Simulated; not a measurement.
## BiB (model cell, started as CsCl type): phonon inputs changed

Which inputs matter for the phonons of BiB (model cell, started as CsCl type), and which break the run?

Program: an electronic-structure code. Level of theory: DFT r2SCAN, scalar-relativistic, plane waves, PAW. Results are calculated unless marked as measured.

The structure was built from a prototype and need not be the compound's stable phase.

**1. Set-up**

The structure is cubic, space group Pm-3m (No. 221). Conventional cell: a = 3.349 Å, b = 3.349 Å, c = 3.349 Å, α = 90.00°, β = 90.00°, γ = 90.00°. Nearest to B lie 8 Bi at 2.90 Å. Nearest to Bi lie 8 B at 2.90 Å. Farther neighbours are not listed.

**2. Modes at Γ**

The cell comes from relaxations at this level that are not shown. The zone centre comes first: it holds the modes that light can see, as far as symmetry allows. No field response is asked, since the mesh shows no gap.

input.yaml reads:

```yaml
crystal:
  lattice:
    - [3.3489211864, 0.0, 0.0]
    - [0.0, 3.3489211864, 0.0]
    - [0.0, 0.0, 3.3489211864]
  atoms:
    - { symbol: B, position: [0.0, 0.0, 0.0] }
    - { symbol: Bi, position: [0.5, 0.5, 0.5] }
kpoints:
  mp_grid: { grid: [12, 12, 12] }
hamiltonian:
  xc: r2scan
scf:
  occupations: { method: methfessel_paxton, width: 0.2 }
output:
  eigenvalues: true
phonons:
  method: dfpt
```

Started as:

```sh
dft run input.yaml --threads 4 --pin off --max-ram 7168MiB --backend cpu --events-out ev --progress --plain --runs-dir out
```

Numbers of over 12 decimals in the logs are rounded to 6 here.

Log:

```text
Engine: dft, aarch64-unknown-linux-gnu
Pseudopotentials: kind: paw
Pseudopotential: B, paw, valence charge 3, recommended cutoff 500 eV (meta_gga), B.paw
Pseudopotential: Bi, paw, valence charge 15, recommended cutoff 500 eV (meta_gga), Bi.paw
Functional definition: r2SCAN
  parameter k0 = 0.174
  parameter k1 = 0.065
  parameter a1 = 4.9479
  exchange = r2scan_x(k0 = k0, k1 = k1, a1 = a1)
  correlation = r2scan_c
Crystal: 2 atoms, lattice volume = 37.559 Å³
Basis set: ecut = 500 eV, 949 PW (Γ), exchange–correlation on 125×125×125 points (125 copies of the dense FFT grid, shifted against one another)
Bands: 13, of which v1, the nominal top of the filled ones, is band 9 counted from 1 (8 counted from 0)
Symmetry: 48 space group operations
k-points: 196 of 1728 (irreducible under 8 space group operations, time reversal used)
Non-local potential: B, projectors of the file, l = 0: 2, l = 1: 2, l = 2: 1
Non-local potential: Bi, projectors of the file, l = 0: 2, l = 1: 2, l = 2: 2, l = 3: 2
PAW form: soft (Blöchl's): semilocal exchange-correlation on the pseudo side does not see the compensation charge
PAW frozen core: B, regenerated for the run's functional (the file was generated under x = pbe(κ = 0.804, μ = 0.219515), c = pbe(β = 0.066725))
PAW frozen core: Bi, regenerated for the run's functional (the file was generated under x = pbe(κ = 0.804, μ = 0.219515), c = pbe(β = 0.066725))
PAW one-centre angular grid: B, 302 points (default); XC on 160 Gauss nodes
PAW one-centre angular grid: Bi, 590 points (default); XC on 160 Gauss nodes
Initial density: superposition of atomic densities (neutral atoms: chi_scale 0, normalization atom), corrected by the library's trained network
Initial wavefunctions: pseudopotential atomic-orbital guess
Functional: x = r2scan, c = r2scan; τ floored in thin density (d = 2e-4 eV/Å³)
SCF iter   1: F=—  HF=-12564.174462 eV  |F-HF|=—  |Δ(HF+E_count)|=         —  Δρ=4.57e-3  dr2=1.08e-2  dr2_τ=8.09e-3  ethr=1.77e-3  ⟨swp⟩=4.9  Hψ=29674  notcnv=0  defer=8
automatic band count: the SCF goes on with 17 bands, as 13 were too few: the levels above may hold too much charge
preconditioner: auto → none  [metal: Δε(μ)=0.018 eV  Ē_g=24.255 eV  σ=0.200 eV  W_gap=0.08  n_scr=6 (ndim 8)  ℏωp=25.7 eV  f_vac=0.000  D(μ)=0.87/eV (n_scr^D=6)  sad-step TF]
SCF iter   2: F=—  HF=-12564.195208 eV  |F-HF|=—  |Δ(HF+E_count)|=   2.07e-2  S|Δr|=    0.00e0  Δρ=2.17e-3  dr2=2.00e-3  dr2_τ=6.51e-5  ethr=6.00e-5  ⟨swp⟩=2.1  Hψ=5986  notcnv=0  defer=36
SCF iter   3: F=—  HF=-12564.196113 eV  |F-HF|=—  |Δ(HF+E_count)|=   9.05e-4  S|Δr|=    0.00e0  Δρ=4.20e-4  dr2=3.70e-5  dr2_τ=2.42e-6  ethr=1.11e-5  ⟨swp⟩=2.7  Hψ=4375  notcnv=0  defer=36
SCF iter   4: F=—  HF=-12564.196177 eV  |F-HF|=—  |Δ(HF+E_count)|=   6.44e-5  S|Δr|=    0.00e0  Δρ=8.84e-5  dr2=2.35e-6  dr2_τ=9.93e-8  ethr=2.06e-7  ⟨swp⟩=2.9  Hψ=4644  notcnv=0  defer=36
SCF iter   5: F=—  HF=-12564.196190 eV  |F-HF|=—  |Δ(HF+E_count)|=   1.29e-5  S|Δr|=    0.00e0  Δρ=3.17e-5  dr2=2.59e-7  dr2_τ=1.07e-8  ethr=1.31e-8  ⟨swp⟩=2.0  Hψ=3651  notcnv=0  defer=36
SCF iter   6: F=—  HF=-12564.196183 eV  |F-HF|=—  |Δ(HF+E_count)|=   7.37e-6  S|Δr|=    0.00e0  Δρ=1.12e-5  dr2=4.34e-8  dr2_τ=6.12e-10  ethr=1.44e-9  ⟨swp⟩=2.0  Hψ=3650  notcnv=0  defer=36
SCF iter   7: F=—  HF=-12564.196183 eV  |F-HF|=—  |Δ(HF+E_count)|=   1.08e-7  S|Δr|=    0.00e0  Δρ=9.15e-7  dr2=2.39e-10  dr2_τ=1.16e-11  ethr=2.41e-10  ⟨swp⟩=2.3  Hψ=4001  notcnv=0  defer=36
SCF iter   8: F=-12564.196183 eV  HF=-12564.196183 eV  |F-HF|=3.64e-12  |Δ(HF+E_count)|=  1.09e-10  S|Δr|=    0.00e0  Δρ=1.28e-7  dr2=4.84e-12  dr2_τ=1.32e-13  ethr=1.00e-12  ⟨swp⟩=10.1  Hψ=21116  notcnv=0
SCF 1 converged in 8 iterations: F = -12564.196183 eV  dr2 = 4.84e-12
  greatest PAW one-centre occupation: 0.987 electrons in one spin orbital (limit 2), on the Bi atom at site 1 (counted from 0), in its partial waves of l = 2
DFPT response loops at Γ: preconditioner auto → Kerker (q_TF=auto, 2.414 Å⁻¹) (partly filled bands, converged f_vac=0.000); β = 1.00, the filter's whole step (`scf.mixing.beta` (0.50) is not read by the response loops under this deck's `scf.mixing.preconditioner`; to damp them name `kerker` or `kerker_dos`, under which they read `scf.mixing.beta`, and type it under 1.00, their step now; both keys bind the ground state too); Broyden in place of MSR1
SCF converged after 8 iterations
Stability not checked: this state was not tested for a lower state beside it, because cold or Methfessel-Paxton smearing, or corrected tetrahedra, fill the levels in a way that the test cannot read (fill_not_monotonic; see scf.lower_state_search)
Free energy (F): -12564.196183 eV
Harris-Foulkes:  -12564.196183 eV  (|F-HF|=3.64e-12)
Internal energy: -12564.197707 eV  (E = F + TS)
E sigma→0 (E₀):  -12564.196564 eV
Entropy (-TS):   0.001524 eV (0.762 meV/atom)
Fermi energy:    11.852442 eV
--- Per-component energies (eV) ---
  E_band       = -72.421354
  E_kinetic    = 338.785812
  E_local      = -1412.092964  (includes V_loc(G=0)·N_el)
  E_nonlocal   = 577.047856
  E_hartree    = 451.742022
  E_xc         = -169.254621
  E_vxc        = -193.423854  (∫ρ·V_xc dr)
  E_paw        = -10768.742338  (= ΣΔE_a)
  E_vpaw       = -298.731821  (= ΣTr[D̂ρ^β])
  E_aug_tail   = -0.000255  (compensation charges beyond the density's cutoff)
  E_vtau       = 12.509766  (kinetic-family band-sum trace: ∫τ·v_τ [+ j·A + Jᵃ·Aᵃ] dr)
  E_ewald      = -1582.540324
  E_core_change = 0.857105  (= ΣΔE_core)
  E_smearing   = 0.001524  (= −TS)
  E_closure    = 0.000000  (closes the sum)
  Σ components = -12564.196183   (vs F -12564.196183, Δ=0.00e0)
--- Band table (eV; the first three rows and the last of 196) ---
  k-point 0: bands = [... 5 lower, -2.9649, 9.1688, 11.0423, 11.0423, 11.0423, 18.0367, 18.0367, 20.1503, ... 4 higher]
  k-point 1: bands = [... 5 lower, -2.8714, 8.5398, 11.1481, 11.1481, 11.2949, 18.1070, 18.3558, 19.9140, ... 4 higher]
  k-point 2: bands = [... 5 lower, -2.5936, 7.2334, 11.4618, 11.4618, 11.7063, 18.2289, 18.3180, 19.2399, ... 4 higher]
  k-point 195: bands = [... 5 lower, 3.2675, 7.3300, 9.4988, 9.4988, 9.4988, 10.6263, 10.6263, 10.6263, ... 4 higher]
--- Phonons (Γ-DFPT): 2 representative perturbations + reference, on 196 of 1728 k-points (Σ response iterations 15) ---
  k mesh reduced under 8 symmetry operations, with k and −k counted as one. Each operation leaves every solved perturbation unchanged. A smaller set is not considered because the functional reads the kinetic-energy density
  ASR residual: 2.251e-4 → 0.000e0 eV/Å²; symmetrization residual: 1.545e-6 eV/Å²
  ASR residual per site (eV/Å²): 2.25e-4 1.82e-4
  Γ frequencies (cm⁻¹): -129.01 -129.01 -129.01 0.00 0.00 0.00
  non-analytic LO–TO correction: not included (Born effective charges unavailable; polar crystals: no LO–TO splitting at Γ)
```

Run time: 34 s. Hardware: 4 threads of Arm Neoverse V1, shared host; peak memory 1 GiB; 2.2 min of CPU time.

Numbers from this step:

```
volume per atom                                         : 18.78 Å³
gap on the k-mesh                                       : 0 eV
sum-rule residual before enforcement                    : 2.25e-4 eV/Å²
point group                                             : m-3m
highest optical mode at the zone centre (no LO-TO term) : -129.0 cm⁻¹
lowest optical zone-centre mode                         : -129.0 cm⁻¹
```

Patterns of degenerate modes are one choice out of their space. Modes at Γ, with each element's share of the kinetic energy (negative means imaginary):

```
mode  frequency (cm⁻¹)  symmetry  B %  Bi %
   1            -129.0       T1u   95     5
   2            -129.0       T1u   95     5
   3            -129.0       T1u   95     5
   4               0.0  acoustic    5    95
   5               0.0  acoustic    5    95
   6               0.0  acoustic    5    95
```

Displacements in mode 1 (-129.0 cm⁻¹), the largest set to 1:
```
B1   0.00  0.00  1.00
Bi2  0.00  0.00 -0.05
```

Before it was imposed, the acoustic sum rule was missed by 2.3e-4 eV/Å². Small misses are needed for a sound result but don't prove that mesh and cutoff are converged. The lowest optical mode is imaginary, 129.0i cm⁻¹, so the energy falls along it.

**3. The dispersion**

Stability and thermal properties need the whole zone. Linear response on a 4×4×4 q mesh gives force constants as far as a supercell of that size would.

input.yaml: that of step 2 with these lines changed.

```diff
@@ -18 +18,8 @@
   method: dfpt
+  qmesh: [4, 4, 4]
+  temperatures: { t_max: 1000, t_step: 50 }
+  qpath:
+    path:
+      - [[0.0, 0.0, 0.0], [0.0, 0.5, 0.0], [0.5, 0.5, 0.0], [0.0, 0.0, 0.0], [0.5, 0.5, 0.5], [0.0, 0.5, 0.0]]
+      - [[0.5, 0.5, 0.5], [0.5, 0.5, 0.0]]
+    npoints: 10
```

Log:

```text
[...]
Crystal: 2 atoms, lattice volume = 37.559 Å³
Basis set: ecut = 500 eV, 949 PW (Γ), exchange–correlation on 125×125×125 points (125 copies of the dense FFT grid, shifted against one another)
Bands: 13, of which v1, the nominal top of the filled ones, is band 9 counted from 1 (8 counted from 0)
Symmetry: 48 space group operations
k-points: 196 of 1728 (irreducible under 8 space group operations, time reversal used)
[...]
SCF iter   1: F=—  HF=-12564.174462 eV  |F-HF|=—  |Δ(HF+E_count)|=         —  Δρ=4.57e-3  dr2=1.08e-2  dr2_τ=8.09e-3  ethr=1.77e-3  ⟨swp⟩=4.9  Hψ=29674  notcnv=0  defer=8
[...]
SCF iter   8: F=-12564.196183 eV  HF=-12564.196183 eV  |F-HF|=3.64e-12  |Δ(HF+E_count)|=  1.09e-10  S|Δr|=    0.00e0  Δρ=1.28e-7  dr2=4.84e-12  dr2_τ=1.32e-13  ethr=1.00e-12  ⟨swp⟩=10.1  Hψ=21116  notcnv=0
SCF 1 converged in 8 iterations: F = -12564.196183 eV  dr2 = 4.84e-12
[...]
Basis set: ecut = 500 eV, 949 PW (Γ), exchange–correlation on 100×100×100 points (64 copies of the dense FFT grid, shifted against one another)
k-points: 84 of 1728
[...]
iter 1 solved again at ethr=5.47e-8 eV; its pass at ethr=3.10e-3 eV (dr2=9.84e-6 eV) is discarded
SCF iter   1: F=—  HF=-12564.196187 eV  |F-HF|=—  |Δ(HF+E_count)|=         —  Δρ=3.12e-7  dr2=3.95e-11  dr2_τ=1.84e-12  ethr=5.47e-8  ⟨swp⟩=3.9  Hψ=9293  notcnv=0
eigensolver tolerance schedule: the retry pair's looser diagonalisation over-reported the residual by 249363.38 of it (diagonalisation noise at an unbounded share of the residual, at the tolerance the schedule requests for it); recorded, not acted on — ethr = c·dr2/N_el stays at c = 1.0e-1
[...]
SCF iter   2: F=—  HF=-12564.196181 eV  |F-HF|=—  |Δ(HF+E_count)|=   6.19e-6  S|Δr|=    0.00e0  Δρ=3.05e-7  dr2=4.32e-11  dr2_τ=3.33e-12  ethr=1.00e-12  ⟨swp⟩=3.9  Hψ=2865  notcnv=0
SCF iter   3: F=-12564.196181 eV  HF=-12564.196181 eV  |F-HF|=5.46e-12  |Δ(HF+E_count)|=  1.46e-11  S|Δr|=    0.00e0  Δρ=1.83e-7  dr2=9.59e-12  dr2_τ=4.52e-13  ethr=1.00e-12  ⟨swp⟩=3.1  Hψ=3725  notcnv=0
SCF 2 converged in 3 iterations: F = -12564.196181 eV  dr2 = 9.59e-12
phonons: the bands overlap, so this run is a metal and interpolates without the dipole-dipole term. If the crystal is really an insulator or semiconductor, its LO-TO splitting is missing
[...]
NSCF: frozen V_eff on 84 k-points
WARN: eigensolver did not converge in 7 slots of this pass, the one above among them; of largest residual over every band (k=22): 1 band(s) unlocked (lowest unlocked band 16, counted from 0; max residual 3.85e-4 eV among the unlocked bands, 3.85e-4 eV over every band); of lowest unlocked band (k=6): band 16
[...]
SCF converged after 8 iterations
[...]
Free energy (F): -12564.196183 eV
[...]
Internal energy: -12564.197707 eV  (E = F + TS)
E sigma→0 (E₀):  -12564.196564 eV
Entropy (-TS):   0.001524 eV (0.762 meV/atom)
Fermi energy:    11.852442 eV
[...]
--- Band table (eV; the first three rows and the last of 196) ---
  k-point 0: bands = [... 5 lower, -2.9649, 9.1688, 11.0423, 11.0423, 11.0423, 18.0367, 18.0367, 20.1503, ... 4 higher]
  k-point 1: bands = [... 5 lower, -2.8714, 8.5398, 11.1481, 11.1481, 11.2949, 18.1070, 18.3558, 19.9140, ... 4 higher]
  k-point 2: bands = [... 5 lower, -2.5936, 7.2334, 11.4618, 11.4618, 11.7063, 18.2289, 18.3180, 19.2399, ... 4 higher]
  k-point 195: bands = [... 5 lower, 3.2675, 7.3300, 9.4988, 9.4988, 9.4988, 10.6263, 10.6263, 10.6263, ... 4 higher]
[...]
ASR residual: 2.251e-4 → 0.000e0 eV/Å²; symmetrization residual: 1.545e-6 eV/Å²
  ASR residual per site (eV/Å²): 2.25e-4 1.82e-4
  Γ frequencies (cm⁻¹): -129.01 -129.01 -129.01 0.00 0.00 0.00
--- Phonons (arbitrary-q DFPT): 10 irreducible q on the 4×4×4 mesh ---
  q = [0.0000, 0.0000, 0.0000] (star 1, of the zone-centre solve; hermiticity 4.91e-6, symmetrization 5.97e-13): -129.01 -129.01 -129.01 0.00 0.00 0.00
  q = [0.0000, 0.0000, 0.2500] (star 6, 4 solved perturbations in 1848 linear systems a pass and spin channel, the states on 588 of 1728 k-point pairs; hermiticity 1.62e-6, symmetrization 9.05e-13): -142.60 -142.60 -64.97 -24.32 -24.32 92.17
[...]
q = [0.0000, 0.2500, -0.5000] (star 12, 6 solved perturbations on 588 of 1728 k-point pairs; hermiticity 5.84e-7, symmetrization 3.86e-14): -154.97 -107.99 -54.23 15.34 56.78 83.78
[...]
sum rule: each row above includes the acoustic sum rule's correction from the zone centre's row sums; it moved no ω² by more than (2.38 cm⁻¹)²
  mesh force constants: q→R imaginary residual 2.60e-18; ASR residual 2.251e-4 → 0.000e0 eV/Å²; symmetrization residual 2.220e-15 eV/Å²
  interpolated dispersion: 62 rows × 6 modes
  density of states and harmonic sums: on the 20×20×20 q-mesh, interpolated from the force constants of a 4×4×4 supercell (no non-analytic term)
  largest difference from the sums on the solved wave vectors: F 3.10e-2 eV, S 4.04e-5 and C_V 9.34e-6 eV/K
  zero-point energy: 0.014056 eV/cell   skipped modes (ω ≤ 0): 847, of them read as no rigid motion or as one in doubt: 844 (2.985e0 modes/cell left out, lowest -265.97 cm⁻¹)   left out of the sums: 4.98e-1 of the cell's modes: C_V's classical limit lies that fraction below 3 k_B per atom; for a crystal, a wire or a layer, F and S can be off by more, and a phonons.interpolated_qmesh denser along its periods is the remedy for the sampling
```

Wall time 22 min (4 threads); peak memory 2.1 GiB; 87 min of CPU time.

This step gave:

```yaml
lowest_frequency_on_the_path: -266.0 cm⁻¹
highest_frequency_on_the_path_or_at_a_solved_wavevector: 244.4 cm⁻¹
lowest_mode_on_the_q_mesh_acoustic_modes_at_gamma_apart: -266.0 cm⁻¹
```

Frequencies (cm⁻¹) solved at each irreducible wavevector; negative means imaginary. Frequencies by wavevector, by row:

| q in reciprocal lattice units | star | mode 1 | mode 2 | mode 3 | mode 4 | mode 5 | mode 6 |
| --- | --- | --- | --- | --- | --- | --- | --- |
| 0 0 0 | 1 | -129 | -129 | -129 | 0 | 0 | 0 |
| 0 0 0.25 | 6 | -142.6 | -142.6 | -65 | -24.3 | -24.3 | 92.2 |
| 0 0 -0.5 | 3 | -35.5 | -35.5 | 74.9 | 74.9 | 85.5 | 114 |
| 0 0.25 0.25 | 12 | -151.6 | -147 | -43.4 | -42.1 | 62.3 | 105.2 |
| 0 0.25 -0.5 | 12 | -155 | -108 | -54.2 | 15.3 | 56.8 | 83.8 |
| 0 -0.5 -0.5 | 3 | -266 | -206 | -206 | -74 | 87 | 87 |
| 0.25 0.25 0.25 | 8 | -120.8 | -97.3 | -97.3 | 61.8 | 61.8 | 79.8 |
| 0.25 0.25 -0.5 | 12 | -241.8 | -92.3 | 49.5 | 56 | 87.2 | 120.4 |
| 0.25 -0.5 -0.5 | 6 | -162.6 | -15.5 | 49.8 | 49.8 | 87.5 | 87.5 |
| -0.5 -0.5 -0.5 | 1 | 97.3 | 97.3 | 97.3 | 244.4 | 244.4 | 244.4 |

Symmetry leaves 10 wavevectors to solve. The lowest mode among them, the acoustic zeros apart, lies at q = (0, -0.5, -0.5) and is imaginary, 266.0i cm⁻¹, so the energy falls along it.

**4. Test: one atom moved**

The change under test: one atom moved. Away from rest the second derivatives are not those of a minimum. Against the base run the input also has no q mesh and a cap on SCF iterations.

input.yaml, the sections that differ from step 3:

```yaml
crystal:
  lattice:
    - [3.3489211864, 0.0, 0.0]
    - [0.0, 3.3489211864, 0.0]
    - [0.0, 0.0, 3.3489211864]
  atoms:
    - { symbol: B, position: [0.0238882899, 0.0, 0.0] }
    - { symbol: Bi, position: [0.5, 0.5, 0.5] }
scf:
  occupations: { method: methfessel_paxton, width: 0.2 }
  max_iter: 70
phonons:
  method: dfpt
# kpoints, hamiltonian, output: as in step 3
```

Log:

```text
[...]
Crystal: 2 atoms, lattice volume = 37.559 Å³
Basis set: ecut = 500 eV, 949 PW (Γ), exchange–correlation on 125×125×125 points (125 copies of the dense FFT grid, shifted against one another)
Bands: 13, of which v1, the nominal top of the filled ones, is band 9 counted from 1 (8 counted from 0)
Symmetry: 8 space group operations
k-points: 518 of 1728 (irreducible under 2 space group operations, time reversal used)
[...]
SCF iter   1: F=—  HF=-12564.176187 eV  |F-HF|=—  |Δ(HF+E_count)|=         —  Δρ=4.54e-3  dr2=1.05e-2  dr2_τ=8.25e-3  ethr=1.77e-3  ⟨swp⟩=4.9  Hψ=78303  notcnv=0  defer=18
[...]
SCF iter   9: F=-12564.198065 eV  HF=-12564.198065 eV  |F-HF|=1.82e-12  |Δ(HF+E_count)|=  1.89e-10  S|Δr|=    0.00e0  Δρ=7.79e-8  dr2=1.42e-12  dr2_τ=8.65e-14  ethr=1.00e-12  ⟨swp⟩=10.0  Hψ=51458  notcnv=0
SCF 1 converged in 9 iterations: F = -12564.198065 eV  dr2 = 1.42e-12
[...]
SCF converged after 9 iterations
[...]
Free energy (F): -12564.198065 eV
[...]
Internal energy: -12564.200021 eV  (E = F + TS)
E sigma→0 (E₀):  -12564.198554 eV
Entropy (-TS):   0.001956 eV (0.978 meV/atom)
Fermi energy:    11.857559 eV
[...]
--- Band table (eV; the first three rows and the last of 518) ---
  k-point 0: bands = [... 5 lower, -2.9699, 9.1716, 11.0341, 11.0341, 11.0668, 17.9108, 18.0370, 20.1610, ... 4 higher]
  k-point 1: bands = [... 5 lower, -2.8765, 8.5409, 11.1400, 11.1617, 11.2978, 17.9950, 18.3386, 19.9229, ... 4 higher]
  k-point 2: bands = [... 5 lower, -2.5986, 7.2322, 11.4540, 11.4741, 11.7090, 18.1524, 18.2408, 19.2447, ... 4 higher]
  k-point 517: bands = [... 5 lower, 3.2624, 7.3276, 9.4112, 9.4112, 9.5000, 10.6329, 10.7241, 10.7241, ... 4 higher]
[...]
ASR residual: 2.301e-4 → 0.000e0 eV/Å²; symmetrization residual: 1.594e-6 eV/Å²
  ASR residual per site (eV/Å²): 2.30e-4 8.07e-5
  Γ frequencies (cm⁻¹): -116.15 -116.15 -73.07 0.00 0.00 0.00
[...]
```

Elapsed: 2.7 min, on 4 threads; peak memory 1.6 GiB.

The run finished. A setting was moved off its sound value on purpose, so it serves as a test and not as the result.

The fault put into the input: an atom off its rest position.

(Continued in part 2 of 2.)

[Logs are printed without paths, hosts, clocks, repeated set-up lines and the standing remarks that a program may print on its own settings, such as how far it seeks lower states.]

[Hosts, paths, dates, database ids (printed as entryN), source tags and the programs' standing remarks are cut or masked in the printed files.]
